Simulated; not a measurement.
**Simulated STM of V monolayer on Be(0001), started ferromagnetic**

What would an STM show on V monolayer on Be(0001), started ferromagnetic at several biases?

Main program and level: unnamed code; plane-wave DFT, PBE, built-in PAW, in the first sound run; inputs show where later runs differ.

## (1) The starting structure

The cell holds 10 atoms: 8 Be and 2 V. Cell: a = 4.580 Å, b = 2.290 Å, c = 24.177 Å, α = 90.0°, β = 90.0°, γ = 60.0°. Vacuum lies along c.

## (2) Relaxation

The structure is relaxed first, because levels and dipoles at a surface follow the positions of the outer atoms.

File input.yaml:

```yaml
crystal:
  lattice:
    - [4.58, 0.0, 0.0]
    - [1.145, 1.9831981747, 0.0]
    - [0.0, 0.0, 24.17686]
  atoms:
    - { symbol: Be, position: [0.0, 0.0, 0.3515758457] }
    - { symbol: Be, position: [0.5, 0.0, 0.3515758457] }
    - { symbol: Be, position: [0.33333333, 0.66666667, 0.4257879228] }
    - { symbol: Be, position: [0.83333333, 0.66666667, 0.4257879228] }
    - { symbol: Be, position: [0.0, 0.0, 0.5] }
    - { symbol: Be, position: [0.5, 0.0, 0.5] }
    - { symbol: Be, position: [0.33333333, 0.66666667, 0.5742120772] }
    - { symbol: Be, position: [0.83333333, 0.66666667, 0.5742120772] }
    - { symbol: V, position: [0.0, 0.0, 0.6484241543], spin: 3.0 }
    - { symbol: V, position: [0.5, 0.0, 0.6484241543], spin: 3.0 }
magnetization:
  spin_polarized: true
kpoints:
  mp_grid: { grid: [7, 14, 1] }
hamiltonian:
  xc: pbe
scf:
  occupations: { method: fermi_dirac, width: 0.1 }
  convergence: { dr2_threshold: 1.0e-08 }
efield:
  axis: 3
  dipole_correction: true
  ramp_position: 0.97
  ramp_width: 0.06
relax:
  f_tol: 0.015
  max_steps: 90
  constraints: [{ sites: [0, 1, 2, 3] }]
output:
  write_potential: true
  write_density: true
  volumetric_format: npy
```

Command:

```bash
$ dft run input.yaml --threads 4 --pin off --max-ram 6144MiB --backend cpu --events-out ev --progress --plain --runs-dir out
```

Numbers of over 12 decimals in the logs are rounded to 6 here.

The log of the run:

```text
Engine: dft, aarch64-unknown-linux-gnu
Pseudopotentials: kind: paw
Pseudopotential: Be, paw, valence charge 2, recommended cutoff 420 eV (normal), Be.paw
Pseudopotential: V, paw, valence charge 13, recommended cutoff 420 eV (normal), V.paw
Functional definition: PBE
  parameter kappa = 0.804
  parameter beta = 0.066725
  exchange = pbe_x(kappa = kappa, mu = beta*pi^2/3)
  correlation = pbe_c(beta = beta)
Crystal: 10 atoms, lattice volume = 219.600 Å³
Basis set: ecut = 420 eV, 4315 PW (Γ), exchange–correlation on 64×32×324 points (8 copies of the dense FFT grid, shifted against one another)
Bands: 34, of which v1, the nominal top of the filled ones, is band 21 counted from 1 (20 counted from 0)
Symmetry: 4 space group operations
k-points: 32 of 98 (time reversal used)
Non-local potential: Be, projectors of the file, l = 0: 2, l = 1: 2, l = 2: 1
Non-local potential: V, projectors of the file, l = 0: 3, l = 1: 2, l = 2: 3, l = 3: 1
PAW form: soft (Blöchl's): semilocal exchange-correlation on the pseudo side does not see the compensation charge
PAW one-centre angular grid: Be, 110 points (default); XC on 64 Gauss nodes
PAW one-centre angular grid: V, 590 points (default); XC on 64 Gauss nodes
Initial density: superposition of atomic densities (neutral atoms: chi_scale 0, normalization atom)
Starting moments: Σ|m| = 6 μB on 2 of 10 sites
Initial wavefunctions: pseudopotential atomic-orbital guess
Functional: x = pbe(κ = 0.804, μ = 0.219515), c = pbe(β = 0.066725)
SCF iter   1: F=—  HF=-6558.031857 eV  |F-HF|=—  |Δ(HF+E_count)|=         —  Δρ=4.32e-2 (↑4.32e-2 ↓3.64e-2)  dr2=2.14e1  dr2_m=2.59e0  M=3.498 μB ∫|m|=3.822 μB  β_m=0.72  ethr=3.10e-3  p=0.000 e·Å  D=9.06e-8 V/Å  ΔV_dip=-0.00 eV  dr2_dipole=6.41e-1  V_vac-E_F(+/−)=9.16/9.16 eV  ⟨swp⟩=14.6  Hψ=18488  notcnv=0  defer=9
Mixer restart at iter 1: flushing history
efield: sawtooth ramp at fractional position 0.9700 (set: `efield.ramp_position`, or a place that a band, a saddle search or an elastic batch's reference lends), width 0.0600; the density the first Hamiltonian is built on has a dipole p = 0.000 e·Å; the dipole correction subtracts the counter field D = 9.06e-8 V/Å, which shifts the + side's vacuum level by -0.00 eV against the − side's; the planar-averaged density in the ramp window peaks in size at 3.0e-6 e/Å³
preconditioner: auto → LDOS  [metal: Δε(μ)=0.016 eV  Ē_g=7.654 eV  σ=0.100 eV  W_gap=0.04  n_scr=36 (ndim 8)  ℏωp=12.8 eV  f_vac=0.506  D(μ)=3.02/eV (n_scr^D=12)]
spin=Collinear: LDOS preconditioning applied to the charge; magnetization (m = ρ↑ − ρ↓) channel mixes plain (no charge-response kernel on spin).
SCF iter   2: F=—  HF=-6558.631851 eV  |F-HF|=—  |Δ(HF+E_count)|=   6.00e-1  Δρ=2.30e-2 (↑2.30e-2 ↓1.55e-2)  dr2=7.47e0  dr2_m=4.99e-1  M=3.031 μB ∫|m|=3.417 μB  β_m=0.46  ethr=3.10e-3  p=0.054 e·Å  D=4.47e-2 V/Å  ΔV_dip=-1.08 eV  dr2_dipole=2.99e-1  V_vac-E_F(+/−)=6.93/8.01 eV  ⟨swp⟩=3.0  Hψ=4323  notcnv=0  defer=160
density mixer auto → msr1: a metal under ldos (density of states about μ 1.19 of a free-electron gas's, 36 screened modes)
SCF iter   3: F=—  HF=-6560.783717 eV  |F-HF|=—  |Δ(HF+E_count)|=    2.15e0  Δρ=6.36e-3 (↑5.36e-3 ↓6.36e-3)  dr2=2.25e0  dr2_m=2.64e-2  M=1.991 μB ∫|m|=2.326 μB  β_m=0.73  ethr=3.10e-3  p=0.090 e·Å  D=7.42e-2 V/Å  ΔV_dip=-1.79 eV  dr2_dipole=1.54e0  V_vac-E_F(+/−)=4.60/6.40 eV  ⟨swp⟩=4.5  Hψ=4912  notcnv=0  defer=162
SCF iter   4: F=—  HF=-6561.620811 eV  |F-HF|=—  |Δ(HF+E_count)|=   8.37e-1  Δρ=7.02e-3 (↑6.57e-3 ↓7.02e-3)  dr2=7.08e-1  dr2_m=7.43e-2  M=1.550 μB ∫|m|=1.806 μB  β_m=0.87  ethr=3.10e-3  p=0.052 e·Å  D=4.32e-2 V/Å  ΔV_dip=-1.04 eV  dr2_dipole=4.92e-1  V_vac-E_F(+/−)=4.79/5.84 eV  ⟨swp⟩=2.2  Hψ=3229  notcnv=0  defer=175
SCF iter   5: F=—  HF=-6562.134269 eV  |F-HF|=—  |Δ(HF+E_count)|=   5.13e-1  Δρ=5.53e-3 (↑4.26e-3 ↓5.53e-3)  dr2=4.98e-1  dr2_m=4.58e-2  M=0.850 μB ∫|m|=0.993 μB  β_m=0.93  ethr=1.68e-3  p=0.013 e·Å  D=1.06e-2 V/Å  ΔV_dip=-0.26 eV  dr2_dipole=2.97e-1  V_vac-E_F(+/−)=5.15/5.41 eV  ⟨swp⟩=2.5  Hψ=2988  notcnv=0  defer=180
SCF iter   6: F=—  HF=-6562.257077 eV  |F-HF|=—  |Δ(HF+E_count)|=   1.23e-1  Δρ=3.32e-3 (↑2.30e-3 ↓3.32e-3)  dr2=1.82e-1  dr2_m=9.02e-3  M=0.349 μB ∫|m|=0.415 μB  β_m=0.83  ethr=1.19e-3  p=-0.016 e·Å  D=-1.32e-2 V/Å  ΔV_dip=0.32 eV  dr2_dipole=6.87e-2  V_vac-E_F(+/−)=5.64/5.32 eV  ⟨swp⟩=2.3  Hψ=3287  notcnv=0  defer=199
SCF iter   7: F=—  HF=-6562.270250 eV  |F-HF|=—  |Δ(HF+E_count)|=         —  Δρ=3.02e-3 (↑2.21e-3 ↓3.02e-3)  dr2=1.14e-1  dr2_m=1.31e-2  M=0.079 μB ∫|m|=0.115 μB  β_m=0.83  ethr=4.34e-4  p=-0.015 e·Å  D=-1.25e-2 V/Å  ΔV_dip=0.30 eV  dr2_dipole=6.48e-2  V_vac-E_F(+/−)=5.62/5.32 eV  ⟨swp⟩=2.2  Hψ=3272  notcnv=0  defer=188
SCF iter   8: F=—  HF=-6562.266119 eV  |F-HF|=—  |Δ(HF+E_count)|=   4.13e-3  Δρ=2.08e-3 (↑2.08e-3 ↓1.77e-3)  dr2=2.94e-2  dr2_m=7.15e-3  M=-0.042 μB ∫|m|=0.053 μB  β_m=0.79  ethr=2.70e-4  p=-0.024 e·Å  D=-1.99e-2 V/Å  ΔV_dip=0.48 eV  dr2_dipole=1.64e-2  V_vac-E_F(+/−)=5.77/5.29 eV  ⟨swp⟩=1.3  Hψ=2252  notcnv=0  defer=189
SCF iter   9: F=—  HF=-6562.266795 eV  |F-HF|=—  |Δ(HF+E_count)|=   6.77e-4  Δρ=8.83e-4 (↑5.72e-4 ↓8.83e-4)  dr2=2.94e-2  dr2_m=9.29e-4  M=0.022 μB ∫|m|=0.035 μB  β_m=0.85  ethr=7.01e-5  p=-0.022 e·Å  D=-1.84e-2 V/Å  ΔV_dip=0.44 eV  dr2_dipole=1.77e-2  V_vac-E_F(+/−)=5.78/5.33 eV  ⟨swp⟩=1.3  Hψ=2390  notcnv=0  defer=189
SCF iter  10: F=—  HF=-6562.265863 eV  |F-HF|=—  |Δ(HF+E_count)|=   9.32e-4  Δρ=2.45e-4 (↑2.01e-4 ↓2.45e-4)  dr2=9.89e-3  dr2_m=3.51e-5  M=-0.000 μB ∫|m|=0.010 μB  β_m=0.85  ethr=7.00e-5  p=-0.027 e·Å  D=-2.19e-2 V/Å  ΔV_dip=0.53 eV  dr2_dipole=5.87e-3  V_vac-E_F(+/−)=5.86/5.33 eV  ⟨swp⟩=1.1  Hψ=2276  notcnv=0  defer=190
SCF iter  11: F=—  HF=-6562.265541 eV  |F-HF|=—  |Δ(HF+E_count)|=   3.22e-4  Δρ=3.36e-4 (↑3.36e-4 ↓3.05e-4)  dr2=1.91e-5  dr2_m=2.04e-4  M=-0.009 μB ∫|m|=0.012 μB  β_m=0.93  ethr=2.35e-5  p=-0.031 e·Å  D=-2.59e-2 V/Å  ΔV_dip=0.63 eV  dr2_dipole=1.25e-8  V_vac-E_F(+/−)=5.95/5.33 eV  ⟨swp⟩=1.6  Hψ=2455  notcnv=0  defer=191
SCF iter  12: F=—  HF=-6562.265544 eV  |F-HF|=—  |Δ(HF+E_count)|=   2.77e-6  Δρ=8.99e-5 (↑6.94e-5 ↓8.99e-5)  dr2=4.49e-5  dr2_m=1.23e-5  M=0.003 μB ∫|m|=0.004 μB  β_m=0.85  ethr=4.55e-8  p=-0.031 e·Å  D=-2.55e-2 V/Å  ΔV_dip=0.62 eV  dr2_dipole=2.17e-5  V_vac-E_F(+/−)=5.94/5.33 eV  ⟨swp⟩=3.1  Hψ=4201  notcnv=0  defer=191
[...]
spin=Collinear: LDOS preconditioning applied to the charge; magnetization (m = ρ↑ − ρ↓) channel mixes plain (no charge-response kernel on spin).
SCF iter   2: F=—  HF=-6563.059377 eV  |F-HF|=—  |Δ(HF+E_count)|=   3.20e-3  Δρ=1.59e-3 (↑1.53e-3 ↓1.59e-3)  dr2=6.56e-3  dr2_m=4.63e-3  M=0.000 μB ∫|m|=0.011 μB  β_m=0.47  ethr=8.85e-5  p=-0.035 e·Å  D=-2.87e-2 V/Å  ΔV_dip=0.69 eV  dr2_dipole=3.14e-4  V_vac-E_F(+/−)=6.02/5.32 eV  ⟨swp⟩=2.0  Hψ=3363  notcnv=0  defer=190
density mixer auto → msr1: a metal under ldos (density of states about μ 1.38 of a free-electron gas's, 36 screened modes)
SCF iter   3: F=—  HF=-6563.060745 eV  |F-HF|=—  |Δ(HF+E_count)|=   1.37e-3  Δρ=5.26e-4 (↑5.26e-4 ↓5.24e-4)  dr2=1.00e-4  dr2_m=5.38e-4  M=0.000 μB ∫|m|=0.004 μB  β_m=0.63  ethr=1.56e-5  p=-0.034 e·Å  D=-2.83e-2 V/Å  ΔV_dip=0.68 eV  dr2_dipole=8.93e-6  V_vac-E_F(+/−)=6.01/5.32 eV  ⟨swp⟩=2.2  Hψ=2859  notcnv=0  defer=190
SCF iter   4: F=—  HF=-6563.061060 eV  |F-HF|=—  |Δ(HF+E_count)|=   3.15e-4  Δρ=4.10e-5 (↑4.10e-5 ↓3.82e-5)  dr2=6.38e-6  dr2_m=2.42e-6  M=0.000 μB ∫|m|=0.001 μB  β_m=0.67  ethr=2.39e-7  p=-0.034 e·Å  D=-2.78e-2 V/Å  ΔV_dip=0.67 eV  dr2_dipole=9.37e-7  V_vac-E_F(+/−)=6.00/5.33 eV  ⟨swp⟩=2.5  Hψ=4112  notcnv=0  defer=190
SCF iter   5: F=—  HF=-6563.061065 eV  |F-HF|=—  |Δ(HF+E_count)|=   4.89e-6  Δρ=9.25e-6 (↑8.90e-6 ↓9.25e-6)  dr2=3.10e-7  dr2_m=8.39e-8  M=0.000 μB ∫|m|=0.000 μB  β_m=0.72  ethr=1.52e-8  p=-0.034 e·Å  D=-2.78e-2 V/Å  ΔV_dip=0.67 eV  dr2_dipole=6.83e-8  V_vac-E_F(+/−)=6.00/5.33 eV  ⟨swp⟩=2.1  Hψ=2944  notcnv=0  defer=190
SCF iter   6: F=—  HF=-6563.061066 eV  |F-HF|=—  |Δ(HF+E_count)|=   8.75e-7  Δρ=3.16e-6 (↑2.91e-6 ↓3.16e-6)  dr2=5.21e-8  dr2_m=8.53e-9  M=0.000 μB ∫|m|=0.000 μB  β_m=0.75  ethr=7.39e-10  p=-0.034 e·Å  D=-2.78e-2 V/Å  ΔV_dip=0.67 eV  dr2_dipole=1.39e-8  V_vac-E_F(+/−)=6.00/5.33 eV  ⟨swp⟩=3.0  Hψ=4063  notcnv=0  defer=190
SCF iter   7: F=—  HF=-6563.061066 eV  |F-HF|=—  |Δ(HF+E_count)|=   1.53e-7  Δρ=1.41e-6 (↑1.30e-6 ↓1.41e-6)  dr2=5.34e-9  dr2_m=1.82e-9  M=0.000 μB ∫|m|=0.000 μB  β_m=0.88  ethr=1.24e-10  p=-0.034 e·Å  D=-2.78e-2 V/Å  ΔV_dip=0.67 eV  dr2_dipole=4.53e-10  V_vac-E_F(+/−)=6.00/5.33 eV  ⟨swp⟩=2.3  Hψ=3041  notcnv=0  defer=190
iter 8 did not close the SCF: its close was put off for a magnetic moment that had not settled (scf_convergence_deferred on its scf_iter line)
SCF iter   8: F=-6563.061066 eV  HF=-6563.061066 eV  |F-HF|=1.48e-9  |Δ(HF+E_count)|=   4.81e-8  Δρ=5.62e-7 (↑4.82e-7 ↓5.62e-7)  dr2=2.61e-9  dr2_m=1.22e-10  M=-0.000 μB ∫|m|=0.000 μB  β_m=0.76  ethr=1.27e-11  p=-0.034 e·Å  D=-2.78e-2 V/Å  ΔV_dip=0.67 eV  dr2_dipole=4.69e-10  V_vac-E_F(+/−)=6.00/5.33 eV  ⟨swp⟩=6.8  Hψ=12496  notcnv=0
SCF iter   9: F=-6563.061066 eV  HF=-6563.061066 eV  |F-HF|=7.09e-10  |Δ(HF+E_count)|=   3.42e-9  Δρ=1.23e-7 (↑1.13e-7 ↓1.23e-7)  dr2=4.23e-11  dr2_m=2.20e-11  M=-0.000 μB ∫|m|=0.000 μB  ethr=6.21e-12  p=-0.034 e·Å  D=-2.78e-2 V/Å  ΔV_dip=0.67 eV  dr2_dipole=1.35e-12  V_vac-E_F(+/−)=6.00/5.33 eV  ⟨swp⟩=6.1  Hψ=11187  notcnv=0
the starting moments were not kept: the SCF closed with an absolute magnetisation of 1.1e-5 μB, where they sum to 6 μB in size (2 sites). That is at most 0.1 of that sum. Measured as dr2_m measures the in/out step, that magnetisation stands 1.0e-11 eV from none, at or under the dr2_threshold of 1.0e-8 eV: it is no larger than a step whose dr2_m would equal this threshold.
SCF 4 converged in 9 iterations: F = -6563.061066 eV  dr2 = 4.23e-11
relax step   4: F+E_penalty+E_count = -6563.06106634 eV  Δ(F+E_penalty+E_count) = -4.184e-3 eV  max|allowed force component| = 1.428e-2 eV/Å  Δτ_max = 0.0250 Å  (9 SCF iters, accepted)
NSCF: frozen V_eff on 32 k-points
the band table was solved once a step of the walk had ended and its energy, with any forces and stress, was formed, with the checks that follow a solve (13772 applications of the Hamiltonian). They found nothing against the state; the energy, forces and stress were not computed again (output.eigenvalues in the input reference)
SCF converged after 9 iterations
Magnetization: -0.0000 μB (21.0000 up, 21.0000 down)
Absolute magnetization: 0.0000 μB (∫|ρ↑−ρ↓|, with the PAW one-centre terms)
Spin contamination: 0.0000 ħ² per cell (⟨S²⟩ above its minimum at these occupations)
Per-site moments (μB) at R_I (Å): [(-3.434983415761401e-8, 0.919351), (-3.434983415761402e-8, 0.919351), (7.180450119096314e-9, 0.919351), (7.180450119096312e-9, 0.919351), (-4.83691407644825e-8, 0.923222), (-4.8369140764482486e-8, 0.923222), (-6.551246035655194e-8, 0.926113), (-6.5512460356552e-8, 0.926113), (-5.547957505922089e-7, 0.944625), (-5.547957505922088e-7, 0.944625)]
Free energy (F): -6563.061066 eV
Harris-Foulkes:  -6563.061066 eV  (|F-HF|=7.09e-10)
Internal energy: -6562.942461 eV  (E = F + TS)
E sigma→0 (E₀):  -6563.001764 eV
Entropy (-TS):   -0.118605 eV (-11.861 meV/atom)
Fermi energy:    0.996593 eV
Dipole field:    D = -0.027812 V/Å  (p = -0.033753 e·Å, saw-weighted, corrected)
Work function:   Φ+ = 5.9978 eV   Φ− = 5.3254 eV
Levels:          The Fermi level and band energies are counted from a zero that moves with the ramp; work functions are not
--- Per-component energies (eV) ---
  E_band       = -749.506252
  E_kinetic    = 844.049209
  E_local      = -33146.376345  (includes V_loc(G=0)·N_el)
  E_nonlocal   = -46.341838
  E_hartree    = 16254.751089
  E_xc         = -416.910073
  E_vxc        = -494.422834  (∫ρ·V_xc dr)
  E_paw        = -2708.836506  (= ΣΔE_a)
  E_vpaw       = -418.397105  (= ΣTr[D̂ρ^β])
  E_aug_tail   = 0.000542  (compensation charges beyond the density's cutoff)
  E_efield     = 0.000469  (sawtooth field / dipole correction)
  E_vefield    = 2.480382  (∫n·V_field dr)
  E_ewald      = 12656.720991
  E_smearing   = -0.118605  (= −TS)
  E_closure    = -0.000000  (closes the sum)
  Σ components = -6563.061066   (vs F -6563.061066, Δ=0.00e0)
--- Forces (eV/Å), atoms counted from 1 ---
  atom   1  Be    -0.00000003     0.00000001    -0.10737765
  atom   2  Be    -0.00000003     0.00000001    -0.10737765
  atom   3  Be    -0.00000000     0.00000000     0.10570191
  atom   4  Be    -0.00000000     0.00000000     0.10570191
  atom   5  Be    -0.00000004     0.00000002     0.01427681
  atom   6  Be    -0.00000004     0.00000002     0.01427681
  atom   7  Be     0.00000003    -0.00000002    -0.00048348
  atom   8  Be     0.00000003    -0.00000002    -0.00048348
  atom   9  V      0.00000000    -0.00000000    -0.01211828
  atom  10  V      0.00000000    -0.00000000    -0.01211828
  max |Σ_I F_I| component: 1.38e-6 eV/Å
--- Band table (eV; the first three rows and the last of 64) ---
  k-point 0 ↑: bands = [... 17 lower, -1.4027, -1.3316, -0.8761, 0.4491, 1.4585, 1.4585, 2.7016, 3.4291, ... 9 higher]
  k-point 1 ↑: bands = [... 17 lower, -1.2331, -1.0308, -0.6030, 0.4852, 1.2656, 1.6640, 2.6838, 3.2763, ... 9 higher]
  k-point 2 ↑: bands = [... 17 lower, -0.7414, -0.5836, 0.2299, 0.5303, 0.8557, 2.2575, 2.4446, 2.6956, ... 9 higher]
  k-point 31 ↓: bands = [... 17 lower, -1.1553, 0.2739, 0.2739, 0.6179, 0.6179, 1.0293, 1.0293, 3.8148, ... 9 higher]
--- Relaxed structure (4 steps of the walk, 4 accepted, 0 SCFs on fresh bases) ---
  F+E_penalty+E_count = -6563.06106634 eV   max|allowed force component| = 1.428e-2 eV/Å
  atoms:
    - { symbol: Be, position: [0.0, 0.0, 0.351576] }
    - { symbol: Be, position: [0.5, 0, 0.351576] }
    - { symbol: Be, position: [0.33333333, 0.66666667, 0.425788] }
    - { symbol: Be, position: [0.83333333, 0.66666667, 0.425788] }
    - { symbol: Be, position: [-6.513701033037592e-9, 6.513701033037592e-9, 0.500482] }
    - { symbol: Be, position: [0.500000, 6.513701033037591e-9, 0.500482] }
    - { symbol: Be, position: [0.333333, 0.666667, 0.575534] }
    - { symbol: Be, position: [0.833333, 0.666667, 0.575534] }
    - { symbol: V, position: [-2.0710494458095724e-8, 2.0710494458095727e-8, 0.664379] }
    - { symbol: V, position: [0.500000, 2.0710494458095727e-8, 0.664379] }
```

The job ended after 54 s (4 threads of Arm Neoverse V2, shared host; peak memory 0.76 GiB).

The steps of the relaxation:

| step | energy less that of the first step (eV) | largest force component (eV/Å) |
| --- | --- | --- |
| 1 | 0.0000 | 2.7133 |
| 2 | -0.6166 | 1.0750 |
| 3 | -0.7913 | 0.1401 |
| 4 | -0.7955 | 0.0143 |

Forces are held to the 4 operations that the run works with; a distortion that breaks them can't arise in this run.

The atoms that moved most (Å):

| atom | dx | dy | dz | length |
| --- | --- | --- | --- | --- |
| V10 | 0.000 | 0.000 | 0.386 | 0.386 |
| V9 | 0.000 | 0.000 | 0.386 | 0.386 |
| Be7 | 0.000 | 0.000 | 0.032 | 0.032 |
| Be8 | 0.000 | 0.000 | 0.032 | 0.032 |
| Be5 | 0.000 | 0.000 | 0.012 | 0.012 |
| Be6 | 0.000 | 0.000 | 0.012 | 0.012 |

Numbers from this step:

| Quantity | Value |
| --- | --- |
| energy at zero smearing | -6563.0018 eV |
| work function, upper face | 5.998 eV |
| work function, lower face | 5.325 eV |
| dipole along the normal | -0.03375 e·Å |
| step between the vacuum levels | 0.6725 eV |

The relaxation took 4 steps and lowered the energy by 0.80 eV; the largest force on the free atoms ends at 0.014 eV/Å.

The work function of the upper face is 6.00 eV.

[end of part 1 of 4]

[Logs are printed without paths, hosts, clocks, repeated set-up lines and the standing remarks that a program may print on its own settings, such as how far it seeks lower states.]

[Hosts, paths, dates, database ids (printed as entryN), source tags and the programs' standing remarks are cut or masked in the printed files.]
